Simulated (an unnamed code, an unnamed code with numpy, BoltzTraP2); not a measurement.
# Band extrema and thermoelectric coefficients of Sr2SeO (invented, started as CuAu-ordered zincblende), part 4 of 4

How do electrons and holes move in Sr2SeO (invented, started as CuAu-ordered zincblende)? Find the band edges, their curvature and the transport coefficients against doping.

unnamed code; DFT LDA, scalar-relativistic, plane waves, PAW.

So far, gap on the ground-state mesh (eV): step 2 (a first look on a coarse mesh) 1.51; step 3 (rough relaxation) 1.50; step 4 (relaxing the structure, k-mesh 6×6×6) 1.59; step 6 (tight relaxation) 1.60; step 8 (effective masses) 1.60.

## 9. Transport from the interpolated bands

Boltzmann transport with one relaxation time: doping only moves the chemical potential, and τ drops out of the Seebeck and Hall coefficients.

This step: DFT LDA, scalar-relativistic, plane waves, PAW (unnamed code with numpy post-processing).

This step gave:

```
hole density-of-states mass at 300 K     : 3.72 m_e, all valleys
electron density-of-states mass at 300 K : 0.428 m_e, all valleys; rough where light
gap used                                 : 1.595 eV
```

Rigid bands, constant relaxation time; rows that the mesh does not resolve are left out; y agrees with x. Transport, by row, the first 40 of 48 rows:

| T (K) | doping (cm^-3, + holes) | mu - E_VBM (eV) | S x (uV/K) | S z (uV/K) | sigma/tau x (1/(Ω m s)) | sigma/tau z (1/(Ω m s)) | kappa_e/tau x (W/(m K s)) | kappa_e/tau z (W/(m K s)) | S² sigma/tau x (W/(m K² s)) | S² sigma/tau z (W/(m K² s)) | R_H, B along z (cm³/C) | Lorenz number (1e-8 V²/K²) | conductivity mass (m_e) | minority/majority carriers | mean S with tau ~ 1/DOS (uV/K) |
| --- | --- | --- | --- | --- | --- | --- | --- | --- | --- | --- | --- | --- | --- | --- | --- |
| 300 | -1.00e21 | 2.272 | -15.7 | -16.9 | 3.06e19 | 9.14e19 | 2.23e14 | 6.71e14 | 7.51e9 | 2.62e10 | -0.00622 | 2.44 | 0.554 | 1.20e-39 | -6.2 |
| 300 | -3.00e20 | 1.931 | -32.8 | -31.8 | 1.08e19 | 3.23e19 | 7.76e13 | 2.33e14 | 1.16e10 | 3.26e10 | -0.0208 | 2.4 | 0.471 | 2.10e-33 | -16.6 |
| 300 | -1.00e20 | 1.765 | -61.7 | -60.1 | 3.94e18 | 1.22e19 | 2.72e13 | 8.37e13 | 1.50e10 | 4.40e10 | -0.0626 | 2.29 | 0.421 | 4.00e-30 | -34.9 |
| 300 | -3.00e19 | 1.668 | -119.6 | -118.3 | 1.26e18 | 3.96e18 | 7.89e12 | 2.46e13 | 1.80e10 | 5.54e10 | -0.208 | 2.08 | 0.392 | 5.80e-28 | -81.6 |
| 300 | -1.00e19 | 1.617 | -195.8 | -194.5 | 4.30e17 | 1.36e18 | 2.51e12 | 7.85e12 | 1.65e10 | 5.14e10 | -0.625 | 1.93 | 0.381 | 1.30e-26 | -151 |
| 300 | -3.00e18 | 1.577 | -291.9 | -290.8 | 1.30e17 | 4.12e17 | 7.33e11 | 2.29e12 | 1.11e10 | 3.48e10 | -2.09 | 1.87 | 0.378 | 1.90e-25 | -244 |
| 300 | -1.00e18 | 1.546 | -384.2 | -383.2 | 4.34e16 | 1.38e17 | 2.42e11 | 7.58e11 | 6.41e9 | 2.02e10 | -6.26 | 1.85 | 0.377 | 1.90e-24 | -335.5 |
| 300 | -1.00e17 | 1.485 | -581.5 | -580.7 | 4.35e15 | 1.38e16 | 2.41e10 | 7.54e10 | 1.47e9 | 4.64e9 | -62.6 | 1.84 | 0.376 | 2.00e-22 | -532.4 |
| 300 | 1.00e17 | 0.1938 | 885.2 | 846.2 | 3.98e15 | 8.47e13 | 2.11e10 | 8.05e8 | 3.12e9 | 60700000 | 45.9 | 1.78 | 1.05 | 2.00e-22 | 816.6 |
| 300 | 1.00e18 | 0.1342 | 686.9 | 648 | 3.98e16 | 8.46e14 | 2.11e11 | 8.05e9 | 1.88e10 | 3.55e8 | 4.59 | 1.78 | 1.05 | 2.00e-24 | 618.3 |
| 300 | 3.00e18 | 0.1057 | 592.3 | 553.8 | 1.20e17 | 2.53e15 | 6.33e11 | 2.41e10 | 4.19e10 | 7.76e8 | 1.53 | 1.78 | 1.05 | 2.20e-25 | 523.9 |
| 300 | 1.00e19 | 0.0743 | 488.8 | 451.7 | 3.98e17 | 8.35e15 | 2.11e12 | 8.04e10 | 9.52e10 | 1.70e9 | 0.456 | 1.78 | 1.05 | 2.00e-26 | 421 |
| 300 | 3.00e19 | 0.0452 | 394.9 | 361.8 | 1.20e18 | 2.44e16 | 6.32e12 | 2.40e11 | 1.86e11 | 3.19e9 | 0.15 | 1.78 | 1.05 | 2.10e-27 | 328.9 |
| 300 | 1.00e20 | 0.0114 | 293.6 | 274.3 | 3.98e18 | 7.49e16 | 2.10e13 | 7.85e11 | 3.43e11 | 5.64e9 | 0.0431 | 1.78 | 1.05 | 1.70e-28 | 233.2 |
| 300 | 3.00e20 | -0.024 | 204.3 | 222.4 | 1.19e19 | 1.95e17 | 6.34e13 | 2.18e12 | 4.96e11 | 9.65e9 | 0.0129 | 1.8 | 1.06 | 1.50e-29 | 156.4 |
| 300 | 1.00e21 | -0.0781 | 114.5 | 188.3 | 3.81e19 | 7.05e17 | 2.22e14 | 5.81e12 | 5.00e11 | 2.50e10 | 0.00305 | 1.95 | 1.1 | 5.50e-31 | 82.3 |
| 600 | -1.00e21 | 2.268 | -31.3 | -32.7 | 3.05e19 | 9.12e19 | 4.35e14 | 1.31e15 | 2.98e10 | 9.77e10 | -0.00621 | 2.39 | 0.556 | 5.50e-20 | -12.4 |
| 600 | -3.00e20 | 1.924 | -64.2 | -62.6 | 1.07e19 | 3.20e19 | 1.46e14 | 4.40e14 | 4.41e10 | 1.25e11 | -0.0209 | 2.29 | 0.475 | 1.40e-16 | -34.1 |
| 600 | -1.00e20 | 1.751 | -115.2 | -112.8 | 3.86e18 | 1.18e19 | 4.92e13 | 1.49e14 | 5.12e10 | 1.51e11 | -0.0627 | 2.11 | 0.432 | 1.20e-14 | -73.3 |
| 600 | -3.00e19 | 1.638 | -195.5 | -193.2 | 1.21e18 | 3.76e18 | 1.43e13 | 4.37e13 | 4.63e10 | 1.41e11 | -0.209 | 1.95 | 0.41 | 3.60e-13 | -146.3 |
| 600 | -1.00e19 | 1.566 | -282.2 | -280 | 4.10e17 | 1.28e18 | 4.66e12 | 1.43e13 | 3.27e10 | 1.00e11 | -0.627 | 1.88 | 0.403 | 4.40e-12 | -230 |
| 600 | -3.00e18 | 1.498 | -383 | -380.8 | 1.24e17 | 3.87e17 | 1.39e12 | 4.26e12 | 1.81e10 | 5.61e10 | -2.09 | 1.85 | 0.4 | 5.40e-11 | -329.6 |
| 600 | -1.00e18 | 1.439 | -476.9 | -474.6 | 4.13e16 | 1.29e17 | 4.61e11 | 1.42e12 | 9.39e9 | 2.91e10 | -6.27 | 1.84 | 0.399 | 5.00e-10 | -423.1 |
| 600 | -1.00e17 | 1.319 | -674.9 | -672.7 | 4.13e15 | 1.29e16 | 4.61e10 | 1.41e11 | 1.88e9 | 5.85e9 | -62.7 | 1.84 | 0.399 | 5.10e-8 | -621 |
| 600 | 1.00e17 | 0.4511 | 968.1 | 1040 | 3.64e15 | 9.50e13 | 3.49e10 | 1.56e9 | 3.41e9 | 1.03e8 | 36.2 | 1.62 | 1.15 | 5.10e-8 | 916 |
| 600 | 1.00e18 | 0.332 | 769.7 | 841.2 | 3.63e16 | 9.50e14 | 3.49e11 | 1.56e10 | 2.15e10 | 6.73e8 | 3.62 | 1.62 | 1.15 | 5.10e-10 | 717.6 |
| 600 | 3.00e18 | 0.2751 | 675 | 746.6 | 1.09e17 | 2.85e15 | 1.05e12 | 4.68e10 | 4.97e10 | 1.59e9 | 1.21 | 1.62 | 1.15 | 5.70e-11 | 623 |
| 600 | 1.00e19 | 0.2127 | 571.3 | 643.1 | 3.63e17 | 9.51e15 | 3.49e12 | 1.56e11 | 1.19e11 | 3.93e9 | 0.361 | 1.62 | 1.15 | 5.10e-12 | 519.4 |
| 600 | 3.00e19 | 0.1554 | 476.9 | 549.2 | 1.09e18 | 2.86e16 | 1.05e13 | 4.66e11 | 2.48e11 | 8.61e9 | 0.12 | 1.62 | 1.15 | 5.60e-13 | 425.2 |
| 600 | 1.00e20 | 0.0914 | 373.8 | 447.9 | 3.62e18 | 9.56e16 | 3.50e13 | 1.53e12 | 5.05e11 | 1.92e10 | 0.0357 | 1.63 | 1.15 | 4.90e-14 | 323.1 |
| 600 | 3.00e20 | 0.0298 | 280.9 | 358.6 | 1.08e19 | 2.93e17 | 1.06e14 | 4.48e12 | 8.48e11 | 3.76e10 | 0.0116 | 1.65 | 1.16 | 4.90e-15 | 232.6 |
| 600 | 1.00e21 | -0.0489 | 183.5 | 262.9 | 3.46e19 | 1.08e18 | 3.57e14 | 1.47e13 | 1.16e12 | 7.44e10 | 0.00331 | 1.73 | 1.2 | 3.20e-16 | 139.6 |
| 900 | -1.00e21 | 2.26 | -46.5 | -48.6 | 3.01e19 | 9.05e19 | 6.26e14 | 1.90e15 | 6.53e10 | 2.14e11 | -0.00619 | 2.33 | 0.561 | 2.70e-13 | -18.8 |
| 900 | -3.00e20 | 1.911 | -93 | -91.7 | 1.05e19 | 3.15e19 | 2.05e14 | 6.21e14 | 9.11e10 | 2.65e11 | -0.0209 | 2.18 | 0.483 | 8.20e-11 | -53.2 |
| 900 | -1.00e20 | 1.726 | -157.4 | -154.8 | 3.76e18 | 1.14e19 | 6.83e13 | 2.07e14 | 9.31e10 | 2.74e11 | -0.0628 | 2.02 | 0.446 | 2.70e-9 | -107.8 |
| 900 | -3.00e19 | 1.592 | -246.8 | -244 | 1.17e18 | 3.59e18 | 2.01e13 | 6.13e13 | 7.10e10 | 2.14e11 | -0.21 | 1.91 | 0.428 | 5.00e-8 | -192.2 |
| 900 | -1.00e19 | 1.494 | -336.9 | -334 | 3.93e17 | 1.21e18 | 6.66e12 | 2.03e13 | 4.46e10 | 1.35e11 | -0.629 | 1.87 | 0.423 | 5.30e-7 | -280.6 |
| 900 | -3.00e18 | 1.396 | -438.9 | -436.1 | 1.18e17 | 3.66e17 | 1.99e12 | 6.06e12 | 2.28e10 | 6.96e10 | -2.1 | 1.85 | 0.421 | 6.30e-6 | -382 |
| 900 | -1.00e18 | 1.31 | -533 | -530.3 | 3.95e16 | 1.22e17 | 6.71e11 | 2.02e12 | 1.12e10 | 3.43e10 | -6.29 | 1.86 | 0.42 | 5.70e-5 | -476 |
| 900 | -1.00e17 | 1.131 | -720.7 | -727.9 | 3.99e15 | 1.23e16 | 1.47e11 | 2.06e11 | 2.07e9 | 6.51e9 | -61.8 | 2.74 | 0.419 | 0.0057 | -673.5 |

Mean of the diagonal. Seebeck coefficient against p-type doping:

| p-type doping (cm^-3) | 300 K (μV/K) | 600 K (μV/K) | 900 K (μV/K) |
| --- | --- | --- | --- |
| 1.0e17 | 872 | 992 | 755 |
| 1.0e18 | 674 | 794 | 838 |
| 3.0e18 | 580 | 699 | 748 |
| 1.0e19 | 476 | 595 | 644 |
| 3.0e19 | 384 | 501 | 550 |
| 1.0e20 | 287 | 398 | 446 |
| 3.0e20 | 210 | 307 | 352 |
| 1.0e21 | 139 | 210 | 251 |

The density of states has structure finer than the step of the table below, so its rows give means over 0.1 eV, whole bins alone (the curve runs from -1.5 to 3.08 eV). Peaks (eV: height): -1.48: 6.98, -1.36: 7.32, -0.48: 7.61.

Table of density of states by energy, zero at the valence-band maximum; means over each step:

| energy (eV) | density of states (states/eV/cell) |
| --- | --- |
| -1.4 | 6.50 |
| -1.3 | 6.30 |
| -1.2 | 5.22 |
| -1.1 | 4.37 |
| -1.0 | 3.01 |
| -0.9 | 2.89 |
| -0.8 | 3.07 |
| -0.7 | 4.32 |
| -0.6 | 5.35 |
| -0.5 | 6.96 |
| -0.4 | 6.16 |
| -0.3 | 4.76 |
| -0.2 | 3.03 |
| -0.1 | 1.98 |
| 0.0 | 0.373 |
| 0.1 | 0 |
| 0.2 | 0 |
| 0.3 | 0 |
| 0.4 | 0 |
| 0.5 | 0 |
| 0.6 | 0 |
| 0.7 | 0 |
| 0.8 | 0 |
| 0.9 | 0 |
| 1.0 | 0 |
| 1.1 | 0 |
| 1.2 | 0 |
| 1.3 | 0 |
| 1.4 | 0 |
| 1.5 | 0 |
| 1.6 | 0.0156 |
| 1.7 | 0.0626 |
| 1.8 | 0.0988 |
| 1.9 | 0.131 |
| 2.0 | 0.162 |
| 2.1 | 0.194 |
| 2.2 | 0.226 |
| 2.3 | 0.258 |
| 2.4 | 0.295 |
| 2.5 | 0.334 |
| 2.6 | 0.388 |
| 2.7 | 0.455 |
| 2.8 | 0.569 |
| 2.9 | 0.682 |
| 3.0 | 0.817 |

Settings: bands on 12×12×14 points, 1445 star functions (5 a point), sums on 70×70×81; no shift of the gap.

The thermal density-of-states mass of electrons, 0.43 mₑ, agrees with 0.42 mₑ from the curvature and the valley count.

## 10. The same bands in BoltzTraP2

BoltzTraP2 reads the same dense bands, as an independent check.

This step: DFT LDA, scalar-relativistic, plane waves, PAW; rigid bands, constant relaxation time (BoltzTraP2 26.3.1).

Command:

```
$ btp2 -vv -n 2 interpolate -m 10 -e -0.2 -E 0.2 boltztrap.boltztrap
$ btp2 -vv -n 2 integrate interpolation.bt2 300:801:250
```

Numbers of over 12 decimals in the logs are rounded to 6 here.

The program printed:

```text
[... loader messages cut ...]
INFO    │ successfully loaded a VASP calculation
INFO    │ Fermi energy: 0.289259
INFO    │ Number of independent second-order linear response tensors: 2
INFO    │ Nvalence (before BANDANA) = 42.0
INFO    │ BANDANA output
INFO    │ 15 0.131060 0.220622 True
INFO    │ 16 0.157903 0.220622 True
INFO    │ 17 0.189846 0.235702 True
INFO    │ 18 0.198172 0.257002 True
INFO    │ 19 0.202956 0.259948 True
INFO    │ 20 0.210027 0.259948 True
INFO    │ 21 0.318569 0.423898 True
INFO    │ 22 0.361798 0.463244 True
INFO    │ 23 0.364823 0.467859 True
INFO    │ 24 0.380578 0.486871 True
INFO    │ 25 0.429535 0.518687 True
INFO    │ 26 0.429535 0.547533 True
INFO    │ 27 0.487245 0.560368 True
INFO    │ Nvalence (after BANDANA chops off low and high lying bands) = 12.0
INFO    │ there are 224 irreducible k points in the input
INFO    │ 2240 irreducible k points have been requested
INFO    │ 16 unique rotations
INFO    │ 35840 total k points in the sphere
INFO    │ 2622 irreducible k points have been generated
INFO    │ the interpolation took 0.446 s
INFO    │ about to save the results to <dir>
INFO    │ saving the results took 0.269 s
INFO    │ successfully loaded a BT2 calculation
INFO    │ Fermi energy: 0.289259
INFO    │ sucessfully loaded interpolation.bt2
INFO    │ rebuilding the bands took 0.857 s
INFO    │ computing the DOS took 0.368 s
INFO    │ smoothing the DOS took 0.000587 s
INFO    │ Temperatures: [300. 550. 800.]
INFO    │ Fermi level from DFT: 0.289259
INFO    │ Refined Fermi level: 0.289242
INFO    │ Intrinsic chemical potential for each T: [0.28924161 0.28924161 0.28924161]
INFO    │ Chemical potentials: [0.15464945 0.1551242  0.15559896 0.15607371 0.15654846 0.15702321
INFO    │  ...
INFO    │ computing the FD moments took 0.233 s
INFO    │ trace output file: interpolation.trace
INFO    │ conductivity/seebeck output file: interpolation.condtens
INFO    │ Hall coefficient output file: interpolation.halltens
INFO    │ JSON output file: interpolation.btj
```

Wall time 6 s (2 threads of Intel Xeon Platinum 8559C (Emerald Rapids), shared host); peak memory 0.62 GiB.

Resolved: 1.6 or more steps of the interpolation mesh to the thermal or Fermi wavevector, and some 400 points in the thermal shell; interpolated between the rows of .condtens and .halltens to the stated doping; y agrees with x. Transport, by row:

| T (K) | doping (cm^-3, + holes) | mu - E_VBM (eV) | S x (uV/K) | S z (uV/K) | sigma/tau x (1/(Ω m s)) | sigma/tau z (1/(Ω m s)) | kappa_e/tau x (W/(m K s)) | kappa_e/tau z (W/(m K s)) | R_H xyz, B along z (cm³/C) | resolved by the mesh |
| --- | --- | --- | --- | --- | --- | --- | --- | --- | --- | --- |
| 300 | -1.00e21 | 2.272 | -15 | -10.9 | 3.04e19 | 8.87e19 | 2.25e14 | 6.85e14 | -0.00626 | yes |
| 300 | -3.00e20 | 1.931 | -32.7 | -28.5 | 1.07e19 | 3.28e19 | 7.83e13 | 2.30e14 | -0.021 | no |
| 300 | -1.00e20 | 1.766 | -61.7 | -63.3 | 3.98e18 | 1.22e19 | 2.73e13 | 8.33e13 | -0.062 | no |
| 300 | -3.00e19 | 1.668 | -119.4 | -123.2 | 1.25e18 | 3.91e18 | 8.08e12 | 2.37e13 | -0.21 | no |
| 300 | -1.00e19 | 1.617 | -192.8 | -196.1 | 4.32e17 | 1.31e18 | 2.56e12 | 7.89e12 | -0.621 | no |
| 300 | -1.00e18 | 1.546 | -379.8 | -388.9 | 4.41e16 | 1.30e17 | 2.50e11 | 7.01e11 | -6.16 | no |
| 300 | 1.00e18 | 0.1343 | 687.3 | 646.8 | 3.95e16 | 8.47e14 | 2.05e11 | 8.10e9 | 4.64 | yes |
| 300 | 1.00e19 | 0.0744 | 489.2 | 451 | 3.95e17 | 8.36e15 | 2.06e12 | 8.15e10 | 0.461 | yes |
| 300 | 3.00e19 | 0.0452 | 395 | 361.5 | 1.19e18 | 2.44e16 | 6.21e12 | 2.43e11 | 0.152 | yes |
| 300 | 1.00e20 | 0.0114 | 293.1 | 275.1 | 3.97e18 | 7.48e16 | 2.08e13 | 7.93e11 | 0.0437 | yes |
| 300 | 3.00e20 | -0.0241 | 203.3 | 223.6 | 1.19e19 | 1.95e17 | 6.34e13 | 2.19e12 | 0.0131 | yes |
| 300 | 1.00e21 | -0.0785 | 114.5 | 189.3 | 3.79e19 | 7.14e17 | 2.24e14 | 5.86e12 | 0.00315 | yes |
| 550 | -1.00e21 | 2.269 | -28.3 | -28.9 | 3.04e19 | 9.06e19 | 4.01e14 | 1.22e15 | -0.00622 | yes |
| 550 | -3.00e20 | 1.925 | -59 | -56.7 | 1.07e19 | 3.22e19 | 1.36e14 | 4.07e14 | -0.0209 | yes |
| 550 | -1.00e20 | 1.754 | -107.3 | -105.5 | 3.89e18 | 1.19e19 | 4.57e13 | 1.39e14 | -0.0623 | yes |
| 550 | -3.00e19 | 1.645 | -185.3 | -184.8 | 1.22e18 | 3.77e18 | 1.34e13 | 4.02e13 | -0.208 | no |
| 550 | -1.00e19 | 1.576 | -270.2 | -271.3 | 4.14e17 | 1.27e18 | 4.38e12 | 1.31e13 | -0.625 | yes |
| 550 | -1.00e18 | 1.459 | -463.7 | -465.9 | 4.18e16 | 1.28e17 | 4.34e11 | 1.28e12 | -6.23 | yes |
| 550 | 1.00e18 | 0.2971 | 759.1 | 824 | 3.69e16 | 9.08e14 | 3.28e11 | 1.45e10 | 3.73 | yes |
| 550 | 1.00e19 | 0.1877 | 560.9 | 626.3 | 3.69e17 | 9.09e15 | 3.30e12 | 1.46e11 | 0.373 | yes |
| 550 | 3.00e19 | 0.1351 | 466.4 | 532.7 | 1.10e18 | 2.73e16 | 9.92e12 | 4.35e11 | 0.124 | yes |
| 550 | 1.00e20 | 0.0762 | 363.4 | 432.5 | 3.67e18 | 9.11e16 | 3.32e13 | 1.43e12 | 0.0366 | yes |
| 550 | 3.00e20 | 0.019 | 270.8 | 345.6 | 1.09e19 | 2.78e17 | 1.00e14 | 4.12e12 | 0.0118 | yes |
| 550 | 1.00e21 | -0.0555 | 174.4 | 253 | 3.51e19 | 1.03e18 | 3.40e14 | 1.34e13 | 0.00332 | yes |
| 800 | -1.00e21 | 2.263 | -41.3 | -43.1 | 3.02e19 | 9.05e19 | 5.65e14 | 1.72e15 | -0.0062 | yes |
| 800 | -3.00e20 | 1.915 | -83.6 | -81.9 | 1.06e19 | 3.17e19 | 1.87e14 | 5.63e14 | -0.0209 | yes |
| 800 | -1.00e20 | 1.736 | -144.5 | -142.3 | 3.80e18 | 1.16e19 | 6.21e13 | 1.88e14 | -0.0626 | yes |
| 800 | -3.00e19 | 1.609 | -231.6 | -230.1 | 1.18e18 | 3.63e18 | 1.83e13 | 5.50e13 | -0.209 | yes |
| 800 | -1.00e19 | 1.52 | -320.6 | -319.8 | 4.00e17 | 1.22e18 | 6.05e12 | 1.81e13 | -0.626 | yes |
| 800 | -1.00e18 | 1.355 | -516.2 | -515.9 | 4.02e16 | 1.23e17 | 6.02e11 | 1.79e12 | -6.26 | yes |
| 800 | 1.00e18 | 0.4767 | 803.6 | 880.1 | 3.36e16 | 1.14e15 | 4.07e11 | 1.98e10 | 3.49 | yes |
| 800 | 1.00e19 | 0.3178 | 605.3 | 682.4 | 3.36e17 | 1.14e16 | 4.09e12 | 1.91e11 | 0.349 | yes |
| 800 | 3.00e19 | 0.2416 | 510.8 | 588 | 1.01e18 | 3.43e16 | 1.23e13 | 5.73e11 | 0.116 | yes |
| 800 | 1.00e20 | 0.1572 | 407.5 | 484.7 | 3.34e18 | 1.15e17 | 4.10e13 | 1.91e12 | 0.0347 | yes |
| 800 | 3.00e20 | 0.0774 | 314.1 | 391.1 | 9.94e18 | 3.52e17 | 1.23e14 | 5.69e12 | 0.0114 | yes |
| 800 | 1.00e21 | -0.0195 | 214.7 | 288.6 | 3.21e19 | 1.26e18 | 4.10e14 | 1.91e13 | 0.00332 | yes |

Where its mesh resolves the carriers it lies within 3 µV/K of the own sums, in the mean over directions.

## 11. Summary of results

```json
{
 "gap": "1.595 eV, direct",
 "valence-band maximum": "Γ",
 "conduction-band minimum": "Γ",
 "electron masses (mₑ)": "0.199, 0.608, 0.608",
 "hole masses along [100], from the top branch down (mₑ)": "1.41, 0.287, 1.43",
 "hole masses along [001], from the top branch down (mₑ)": "6.8, 6.8, 0.529",
 "Seebeck coefficient at 300 K, n-type 1e19 cm⁻³ (x, y, z)": "-196, -196, -194 µV/K",
 "Seebeck coefficient at 300 K, p-type 1e19 cm⁻³ (x, y, z)": "489, 489, 452 µV/K"
}
```

In words: Sr2SeO (invented, started as CuAu-ordered zincblende) has a direct gap of 1.60 eV at this level, from Γ to Γ, with conductivity masses of 0.36 mₑ (from the curvature) for electrons and 1.1 mₑ (thermal average) for holes. The conduction valley is strongly anisotropic: its heaviest mass is 3.1 times its lightest. The valence top is 2-fold degenerate, so holes have several branches whose masses depend on direction. At 1e20 cm⁻³ and 300 K the power factor over τ is larger for holes, by a factor of 9.3; equal relaxation times are assumed, which favours heavy bands. BoltzTraP2 and the finer own interpolation differ by 0 µV/K in the median over 7 shared points, 2 at most. Between 1e17 and 1e18 cm⁻³ the Seebeck coefficient of holes falls by 198 µV/K, the (k/e) ln 10 = 198 µV/K a decade of a non-degenerate gas. Semilocal functionals usually give gaps that are too small, and light masses that are too light along with them. Spin–orbit coupling is left out, which can shift and split bands of the heavier elements. The structure was built on a prototype and is not known to exist; its stability against other structures was not tested. Heavy hole masses rest on level differences of a few meV, which the changing plane-wave count disturbs at this cutoff; they can be off by a quarter.

[Launcher and loader lines and one remark on files are left out of these logs.]

[Logs are printed without paths, hosts, clocks, repeated set-up lines and the standing remarks that a program may print on its own settings, such as how far it seeks lower states.]

[Hosts, paths, dates, database ids (printed as entryN), source tags and the programs' standing remarks are cut or masked in the printed files.]
